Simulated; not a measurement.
# Simulated STM of Rh(100)-(3x1)-I, hollow site, part 2 of 2

What would an STM show on Rh(100)-(3x1)-I, hollow site at several biases?

Plane-wave DFT, LDA, built-in PAW (the session's first sound run).

So far, work function, upper face (eV): step 2 (relaxation) 3.98.

### Step 3. Images and spectra (continued)

Band density in the ca plane at fractional y = 0.500, with atoms of Rh and I within 0.2 Å of it.

Ten steps, logarithmic in the rise over the least value, from '0' (0.0 Å⁻³) to '9' (2.4 Å⁻³), each cell a mean:
```
12444321222112332122221111000000000000000000
23567653111234664222221100000000000000000000
24789974211257776421221100000000000000000000
25799985201368888521111100000000000000000000
24788874211246776421222100000000000000000000
23566642222224554222332110000000000000000000
12344321222212332122332210000000000000000000
12343321222212332122332210000000000000000000
23566542222223553222332110000000000000000000
24688864211245776422222100000000000000000000
25799985201368888521121100000000000000000000
25789974211357877421221100000000000000000000
24577753111235664222221100000000000000000000
13444421222122432122221110000000000000000000
12333211222111221122221111110000000000000000
23455432222223442112211122211000000000000000
24677763211245665311111222221000000000000000
25799974201357887521001212121100000000000000
25799974201357887521001212121100000000000000
24678863211245665321111222221000000000000000
23455532222223443112211122221000000000000000
12343211222112221122221111110000000000000000
```
Columns run along c (16.0 Å, from fractional 0.28 to 0.93 of the cell), rows up along a (8.1 Å). Atoms in or near the plane, at fractional coordinates: Rh at (0.34, 0.17), Rh at (0.34, 0.50), Rh at (0.34, 0.83), Rh at (0.49, 0.17), Rh at (0.49, 0.50), Rh at (0.49, 0.83), I at (0.64, 0.17).

By hand: a state at energy E under a flat barrier decays with κ = 0.512 √(barrier in eV) Å⁻¹. For the window at +0.3 V the mean barrier is 3.96 − (+0.15) = 3.81 eV, so κ = 1.00 Å⁻¹ for states at the zone centre; the fit gives 1.12 Å⁻¹. It is larger, as for states with momentum along the surface, which decay faster.

Over the biases and setpoints the corrugation runs from 0.79 to 1.7 Å.

### Step 4. The same run with other settings

A run with a changed input: it repeats the earlier run that gave the images with kpoints.mp_grid.grid from [8, 22, 1] to [2, 6, 1]; its output block differs too.

input.yaml

```yaml
crystal:
  lattice:
    - [8.0610173055, 0.0, 0.0]
    - [0.0, 2.6870057685, 0.0]
    - [0.0, 0.0, 24.8452142084]
  atoms:
    - { symbol: Rh, position: [0.1666666667, 0.5, 0.3421182015] }
    - { symbol: Rh, position: [0.5000000017, 0.5, 0.3421182015] }
    - { symbol: Rh, position: [0.8333333317, 0.5, 0.3421182015] }
    - { symbol: Rh, position: [1.7e-09, 0.0, 0.4185916818] }
    - { symbol: Rh, position: [0.3333333317, 0.0, 0.4185916818] }
    - { symbol: Rh, position: [0.6666666667, 0.0, 0.4185916818] }
    - { symbol: Rh, position: [0.1666666667, 0.5, 0.4929339245] }
    - { symbol: Rh, position: [0.4991591357, 0.5, 0.4931137589] }
    - { symbol: Rh, position: [0.8341741976, 0.5, 0.4931137589] }
    - { symbol: Rh, position: [-0.0080510376, 0.0, 0.5673225569] }
    - { symbol: Rh, position: [0.3413843709, 0.0, 0.5673225569] }
    - { symbol: Rh, position: [0.6666666667, 0.0, 0.5646620368] }
    - { symbol: I, position: [0.1666666667, 0.5, 0.6434684291] }
kpoints:
  mp_grid: { grid: [2, 6, 1] }
hamiltonian:
  xc: lda
scf:
  occupations: { method: fermi_dirac, width: 0.05 }
  convergence: { dr2_threshold: 1.0e-09 }
  n_extra_bands: 26
efield:
  axis: 3
  dipole_correction: true
  ramp_position: 0.97
  ramp_width: 0.06
output:
  band_densities: [{ e_range: [-1.0, 0] }, { e_range: [0, 1.0] }]
  write_potential: true
  write_density: true
  volumetric_format: npy
```

Started as:

```bash
$ dft run input.yaml --threads 4 --pin off --max-ram 6144MiB --backend cpu --events-out ev --progress --plain --runs-dir out
```

Run time: 42 s. Hardware: 4 threads of Arm Neoverse N1, shared host; peak memory 1.8 GiB; 2.7 min of CPU time.

| quantity | this run | earlier run | difference |
| --- | --- | --- | --- |
| work function, upper face (eV) | 3.921 | 3.958 | -0.037 |
| work function, lower face (eV) | 5.490 | 5.467 | 0.023 |
| dipole along the normal (e·Å) | 0.1878 | 0.1806 | 0.0072 |
| decay constant at -1 V (Å⁻¹) | 1.218 | 1.228 | -0.0099 |
| corrugation at -1 V, setpoint from 3 Å (Å) | 1.340 | 1.254 | 0.086 |
| decay constant at +1 V (Å⁻¹) | 1.058 | 1.074 | -0.016 |
| corrugation at +1 V, setpoint from 3 Å (Å) | 1.719 | 1.743 | -0.024 |

What moves beyond 0.01 in its unit (for the dipole 0.5 % and 5e-5 e·Å, for corrugations under 0.1 Å a tenth of their size): corrugation at -1 V, setpoint from 3 Å (+0.0863 Å), dipole along the normal (+0.00717 e·Å), work function, upper face (-0.0367 eV), corrugation at +1 V, setpoint from 3 Å (-0.0239 Å) and work function, lower face (+0.0232 eV), among others.

The change shows in the results, which are not taken further.

### Step 5. The same run with other settings

An input spoilt on purpose, to show how the run answers: it repeats the earlier run that gave the images with efield.axis from 3 to 0, and scf.max_iter set to 50; its output block differs too.

Changes to input.yaml since step 4:

```diff
@@ -20,3 +20,3 @@
 kpoints:
-  mp_grid: { grid: [2, 6, 1] }
+  mp_grid: { grid: [8, 22, 1] }
 hamiltonian:
@@ -27,4 +27,5 @@
   n_extra_bands: 26
+  max_iter: 50
 efield:
-  axis: 3
+  axis: 0
   dipole_correction: true
```

It took 0.03 s on 4 threads; peak memory 0.036 GiB.

The program refused the input before any cycle.

The program's message: “Error: invalid value for `efield.axis`: must be in [1, 3]; got 0”

The fault put into the input: an axis of 0, outside the range 1 to 3.

### Step 6. Results

```json
{
 "work function": "3.96 eV",
 "filled states, sample bias -0.3 V, setpoint the mean density at 3 Å": "corrugation 1.2 Å, highest 1.3 Å off the nearest upper atom (I)",
 "filled states, sample bias -0.3 V, setpoint the mean density at 5 Å": "corrugation 0.79 Å, highest 1.3 Å off the nearest upper atom (I)",
 "filled states, sample bias -1 V, setpoint the mean density at 3 Å": "corrugation 1.3 Å, highest 1.3 Å off the nearest upper atom (I)",
 "filled states, sample bias -1 V, setpoint the mean density at 5 Å": "corrugation 0.88 Å, highest 1.3 Å off the nearest upper atom (I)",
 "filled states, sample bias -2 V, setpoint the mean density at 3 Å": "corrugation 1.3 Å, highest over I",
 "filled states, sample bias -2 V, setpoint the mean density at 5 Å": "corrugation 0.99 Å, highest 1.3 Å off the nearest upper atom (I)",
 "empty states, sample bias +0.3 V, setpoint the mean density at 3 Å": "corrugation 1.7 Å, highest 1.3 Å off the nearest upper atom (I)",
 "empty states, sample bias +0.3 V, setpoint the mean density at 5 Å": "corrugation 1.2 Å, highest 1.3 Å off the nearest upper atom (I)",
 "empty states, sample bias +1 V, setpoint the mean density at 3 Å": "corrugation 1.7 Å, highest over I",
 "empty states, sample bias +1 V, setpoint the mean density at 5 Å": "corrugation 1.2 Å, highest over I",
 "empty states, sample bias +2 V, setpoint the mean density at 3 Å": "corrugation 1.6 Å, highest over I",
 "empty states, sample bias +2 V, setpoint the mean density at 5 Å": "corrugation 1.1 Å, highest over I"
}
```

What this shows: The bright spots lie over a site between the upper atoms or, by bias and height, over I in the filled states and over a site between the upper atoms or, by bias and height, over I in the empty states, with corrugations from 0.79 to 1.7 Å. Between 3 and 5 Å the density falls as exp(−2κz) with κ from 0.92 to 1.26 Å⁻¹, so the current drops by a factor of 6.3 to 12 per ångström. The Tersoff-Hamann model takes an s-wave tip and leaves out forces between tip and sample. The in-plane cell was held at the value typed in, not relaxed. Spin-orbit coupling is left out, which matters for the bands of elements this heavy.

[Logs are printed without paths, hosts, clocks, repeated set-up lines and the standing remarks that a program may print on its own settings, such as how far it seeks lower states.]

[Hosts, paths, dates, database ids (printed as entryN), source tags and the programs' standing remarks are cut or masked in the printed files.]
